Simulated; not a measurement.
# Lattice dynamics of KCl (model cell, started as layered BN type), part 3 of 3

Task: relax KCl (model cell, started as layered BN type), then find its harmonic phonons.

DFT PBEsol, scalar-relativistic, plane waves, PAW.

So far. Step 4 (Relaxing to small forces for the phonons): The forces vanish by symmetry and the pressure is 0.001 GPa, within the tolerances set. The cell now holds 37.62 Å³/atom. Step 5 (Zone-centre response): Before it was imposed, the acoustic sum rule was missed by 1.1e-4 eV/Å² and the charge sum rule by 2.1e-5 e. Small misses are needed for a sound result but don't prove that mesh and cutoff are converged. The relaxed cell has a = 5.300, c = 6.186 Å (conventional setting).

The structure was built from a prototype and need not be the compound's stable phase.

## Step 6: The dispersion

The mesh has a single point along some directions, so zone-edge points there are not solved. Linear response on a 2×2×1 q mesh gives force constants as far as a supercell of that size would, and the tensors from the zone-centre run are typed in so that the long-range dipole term is interpolated apart.

input.yaml

```yaml
crystal:
  lattice:
    - [5.2996135067, 0.0, 0.0]
    - [-2.6498067533, 4.589599927, 0.0]
    - [0.0, 0.0, 6.186275813]
  atoms:
    - { symbol: K, position: [0.3333333333, 0.6666666667, 0.25] }
    - { symbol: K, position: [0.6666666667, 0.3333333333, 0.75] }
    - { symbol: Cl, position: [0.6666666667, 0.3333333333, 0.25] }
    - { symbol: Cl, position: [0.3333333333, 0.6666666667, 0.75] }
kpoints:
  mp_grid: { grid: [6, 6, 4] }
hamiltonian:
  xc: pbesol
scf:
  occupations: { method: fixed }
output:
  eigenvalues: true
phonons:
  method: dfpt
  qmesh: [2, 2, 1]
  temperatures: { t_max: 1000, t_step: 50 }
  qpath:
    path:
      - [[0.0, 0.0, 0.0], [0.5, 0.0, 0.0], [0.33333333, 0.33333333, 0.0], [0.0, 0.0, 0.0], [0.0, 0.0, 0.5], [0.5, 0.0, 0.5], [0.33333333, 0.33333333, 0.5], [0.0, 0.0, 0.5]]
      - [[0.5, 0.0, 0.5], [0.5, 0.0, 0.0]]
      - [[0.33333333, 0.33333333, 0.5], [0.33333333, 0.33333333, 0.0]]
    npoints: 10
  non_analytic_term:
    high_frequency_dielectric_tensor: [[2.0305, 0.0, 0.0], [0.0, 2.0305, 0.0], [0.0, 0.0, 2.1361]]
    born_effective_charges:
      - { species: K, tensor: [[1.0209, 0.0, 0.0], [0.0, 1.0209, 0.0], [0.0, 0.0, 1.1537]] }
      - { species: K, tensor: [[1.0209, 0.0, 0.0], [0.0, 1.0209, 0.0], [0.0, 0.0, 1.1537]] }
      - { species: Cl, tensor: [[-1.0209, 0.0, 0.0], [0.0, -1.0209, 0.0], [0.0, 0.0, -1.1537]] }
      - { species: Cl, tensor: [[-1.0209, 0.0, 0.0], [0.0, -1.0209, 0.0], [0.0, 0.0, -1.1537]] }
    source: "zone-centre run at this cell"
```

Command:

```sh
$ dft run input.yaml --threads 4 --pin off --max-ram 7168MiB --backend cpu --events-out ev --progress --plain --runs-dir out
```

Numbers of over 12 decimals in the logs are rounded to 6 here.

Output:

```text
Warning: phonons: the dynamical matrix that this run interpolates holds no multipole term above the dipole-dipole one, and a site of this crystal is no centre of inversion, so its interpolated transverse optical and acoustic branches and sound speeds can stay off near Gamma, and the density of states and the thermodynamics with them. What a run solves at a wave vector of phonons.qpoints, Gamma apart, where the deck admits one, is free of this, and under fd what a larger phonons.supercell samples
[...]
Crystal: 4 atoms, lattice volume = 150.469 Å³
Basis set: ecut = 420 eV, 2979 PW (Γ), exchange–correlation on 72×72×96 points (8 copies of the dense FFT grid, shifted against one another)
Bands: 20, of which v1, the nominal top of the filled ones, is band 16 counted from 1 (15 counted from 0)
Symmetry: 24 space group operations
k-points: 21 of 144
[...]
SCF iter   1: F=—  HF=-5161.284415 eV  |F-HF|=—  |Δ(HF+E_count)|=         —  Δρ=2.59e-3  dr2=1.21e-2  ethr=1.77e-3  ⟨swp⟩=4.9  Hψ=1822  notcnv=0  defer=37
[...]
SCF iter   9: F=-5161.279884 eV  HF=-5161.279884 eV  |F-HF|=9.09e-13  |Δ(HF+E_count)|=  5.64e-11  Δρ=1.16e-8  dr2=2.87e-13  ethr=1.00e-12  ⟨swp⟩=8.9  Hψ=2570  notcnv=0
SCF 1 converged in 9 iterations: F = -5161.279884 eV  dr2 = 2.87e-13
[...]
NSCF: frozen V_eff on 21 k-points
[...]
DFPT response loops at q = (0, 0, 0) (fractional): preconditioner auto → none (the input reference at scf.mixing.eps_inf says where Resta's filter doesn't serve); β = 0.50; Broyden in place of MSR1
[...]
SCF converged after 9 iterations
Free energy (F): -5161.279884 eV
[...]
Internal energy: -5161.279884 eV  (E = F + TS)
E sigma→0 (E₀):  -5161.279884 eV
Fermi energy:    -0.373944 eV
[...]
--- Band table (eV; the first three rows and the last of 21) ---
  k-point 0: bands = [... 12 lower, -0.8293, -0.6761, -0.6761, -0.3739, 4.4323, 7.7171, 7.7171, 7.7634]
  k-point 1: bands = [... 12 lower, -0.8168, -0.7094, -0.7094, -0.6513, 4.8339, 6.8923, 8.0991, 8.0991]
  k-point 2: bands = [... 12 lower, -0.7734, -0.7734, -0.7734, -0.7734, 5.7395, 5.7395, 9.0578, 9.0578]
  k-point 20: bands = [... 12 lower, -0.7446, -0.7446, -0.6379, -0.6379, 6.4792, 6.4792, 8.3010, 8.3010]
--- Phonons (Γ-DFPT): 4 representative perturbations + reference (Σ response iterations 12) ---
  ASR residual: 5.330e-6 → 0.000e0 eV/Å²; symmetrization residual: 1.911e-6 eV/Å²
  ASR residual per site (eV/Å²): 5.21e-6 5.21e-6 5.33e-6 5.33e-6
[...]
--- Phonons (arbitrary-q DFPT): 2 irreducible q on the 2×2×1 mesh ---
  q = [0.0000, 0.0000, 0.0000] (star 1, of the zone-centre solve; hermiticity 2.01e-6, symmetrization 9.96e-11): 0.00 0.00 0.00 59.46 59.46 97.89 145.27 145.27 145.97 146.37 146.37 154.91
  q = [0.0000, -0.5000, 0.0000] (star 3, 6 solved perturbations on 39 of 144 k-point pairs; hermiticity 4.02e-5, symmetrization 2.45e-5): 19.07 53.36 75.10 75.49 97.50 123.85 140.80 143.00 144.42 145.47 149.00 151.99
  sum rule: each row above includes the acoustic sum rule's correction from the zone centre's row sums; it moved no ω² by more than (0.20 cm⁻¹)²
  mesh force constants: q→R imaginary residual 1.36e-17; ASR residual 5.330e-6 → 0.000e0 eV/Å²; symmetrization residual 2.442e-15 eV/Å²
  interpolated dispersion: 94 rows × 12 modes
  density of states and harmonic sums: on the 14×14×10 q-mesh, interpolated from the force constants of a 2×2×1 supercell (with the dipole–dipole term of supplied tensors)
  largest difference from the sums on the solved wave vectors: F 1.21e-1 eV, S 1.86e-4 and C_V 6.44e-5 eV/K
  zero-point energy: 0.082432 eV/cell   skipped modes (ω ≤ 0): 3   left out of the sums: 1.28e-4 of the cell's modes: C_V's classical limit lies that fraction below 3 k_B per atom; for a crystal, a wire or a layer, F and S can be off by more, and a phonons.interpolated_qmesh denser along its periods is the remedy for the sampling
```

Run time: 19 s. Hardware: 4 threads of Intel Xeon Platinum 8488C (Sapphire Rapids), shared host; peak memory 0.8 GiB.

This step gave:

* sum-rule residual before enforcement: 5.33e-6 eV/Å²
* lowest optical zone-centre mode: 59.46 cm⁻¹
* lowest mode on the q mesh (acoustic modes at Γ apart): 19.07 cm⁻¹
* highest frequency at a solved wavevector (no LO-TO term at Γ): 154.9 cm⁻¹

Frequencies (cm⁻¹) solved at each irreducible wavevector; negative means imaginary. Frequencies by wavevector, by row:

```tsv
q in reciprocal lattice units	star	mode 1	mode 2	mode 3	mode 4	mode 10	mode 11	mode 12
0 0 0	1	0	0	0	59.5	146.4	146.4	154.9
0 -0.5 0	3	19.1	53.4	75.1	75.5	145.5	149	152
```

Symmetry leaves 2 wavevectors to solve. The lowest mode among them, the acoustic zeros apart, lies at q = (0, -0.5, 0) and is real, 19.1 cm⁻¹.

## Step 7: Another isotope, element Cl, natural mass 35.45 amu

An isotope changes the mass and not the force constants, so no new electronic calculation is needed; the shifts show which modes move this element.

The same force constants with the mass of Cl changed from 35.450 to 36.966 u (phonopy, no LO-TO term). Both lists are sorted by frequency; levels can cross, so a row need not hold one and the same mode. Modes under 3 cm⁻¹ are left out. Isotope shifts, by row:

```tsv
q	rank	natural mass (cm⁻¹)	changed mass (cm⁻¹)
0 0 0	4	59.46	58.86
0 0 0	5	59.46	58.86
0 0 0	6	97.89	96.92
0 0 0	7	145.3	143.7
0 0 0	8	145.3	143.7
0 0 0	9	146	144.4
0 0 0	10	146.4	144.8
0 0 0	11	146.4	144.8
0 0 0	12	154.9	153.2
0 -0.5 0	1	19.07	18.88
0 -0.5 0	2	53.36	52.83
0 -0.5 0	3	75.1	74.34
0 -0.5 0	4	75.49	74.74
0 -0.5 0	5	97.5	96.53
0 -0.5 0	6	123.8	122.8
0 -0.5 0	7	140.8	139.3
0 -0.5 0	8	143	141.3
0 -0.5 0	9	144.4	142.9
0 -0.5 0	10	145.5	143.9
0 -0.5 0	11	149	147.4
0 -0.5 0	12	152	150.3
```

A mode of this element alone would shift by -2.07 %. The highest zone-centre frequency without the field goes from 154.9 to 153.2 cm⁻¹ (-1.1 %). The product of the frequency ratios over all optical modes at Γ is 0.909; the product rule, (m/m′)^(3k/2) (M′/M)^(3/2) with k = 2 such atoms and M the mass of the cell, gives 0.909.

## Step 8: Another isotope, element K, natural mass 39.0983 amu

The same for K, from 39.10 to 40.96 u.

The same force constants with the mass of K changed from 39.098 to 40.962 u (phonopy, no LO-TO term). Both lists are sorted by frequency; levels can cross, so a row need not hold one and the same mode. Modes under 3 cm⁻¹ are left out. Isotope shifts, by row:

```tsv
q	rank	natural mass (cm⁻¹)	changed mass (cm⁻¹)
0 0 0	4	59.46	58.74
0 0 0	5	59.46	58.74
0 0 0	6	97.89	96.65
0 0 0	7	145.3	143.7
0 0 0	8	145.3	143.7
0 0 0	9	146	144.4
0 0 0	10	146.4	144.8
0 0 0	11	146.4	144.8
0 0 0	12	154.9	153.3
0 -0.5 0	1	19.07	18.84
0 -0.5 0	2	53.36	52.7
0 -0.5 0	3	75.1	74.18
0 -0.5 0	4	75.49	74.55
0 -0.5 0	5	97.5	96.26
0 -0.5 0	6	123.8	122
0 -0.5 0	7	140.8	139.2
0 -0.5 0	8	143	141.9
0 -0.5 0	9	144.4	142.8
0 -0.5 0	10	145.5	144
0 -0.5 0	11	149	147.4
0 -0.5 0	12	152	150.4
```

A mode of this element alone would shift by -2.30 %. The highest zone-centre frequency without the field goes from 154.9 to 153.3 cm⁻¹ (-1.0 %). The product of the frequency ratios over all optical modes at Γ is 0.903; the product rule, (m/m′)^(3k/2) (M′/M)^(3/2) with k = 2 such atoms and M the mass of the cell, gives 0.902.

## Step 9: Summary of results

| Item | Value |
| --- | --- |
| space group after relaxation (within 0.01 Å) | P6_3/mmc |
| volume per atom | 37.6 Å³ |
| gap on the k-mesh | 4.81 eV |
| highest optical mode at the zone centre (no LO-TO term) | 155 cm⁻¹ |
| top of the zone-centre spectrum with the field | 208 cm⁻¹ |
| lowest optical zone-centre mode | 59.5 cm⁻¹ |
| mean high-frequency dielectric constant | 2.07 |
| mean static dielectric constant | 3.94 |
| largest Born charge (third of the trace) | 1.07 e |
| lowest mode on the q mesh (acoustic modes at Γ apart) | 19.1 cm⁻¹ |
| imaginary modes on the 2×2×1 q mesh | none |

What this shows: The structure is a minimum as far as tested: no mode is imaginary at the 2 irreducible wavevectors of the 2×2×1 mesh, and the softest away from the acoustic zeros lies at 19 cm⁻¹. Without the field, the optical modes at Γ span 59 to 155 cm⁻¹. With the macroscopic field of the longitudinal modes the top of the zone-centre spectrum lies at 208 cm⁻¹, against 155 cm⁻¹ without it. Lattice motion raises the mean dielectric constant from 2.066 to 3.939. The strongest infrared line is at 146 cm⁻¹. Averaged over orientations, the strongest Raman line at 532 nm and 300 K is at 145 cm⁻¹. The q mesh is too sparse to interpolate, so only the solved wavevectors are given. The program warns that the interpolation holds no quadrupole term, so branches close to Γ can be off in this crystal. The starting cell was built on a prototype and not taken from a measurement, so the phase need not exist. These are harmonic frequencies at zero temperature: anharmonic shifts, linewidths and thermal expansion are left out.

[Logs are printed without paths, hosts, clocks, repeated set-up lines and the standing remarks that a program may print on its own settings, such as how far it seeks lower states.]

[Hosts, paths, dates, database ids (printed as entryN), source tags and the programs' standing remarks are cut or masked in the printed files.]
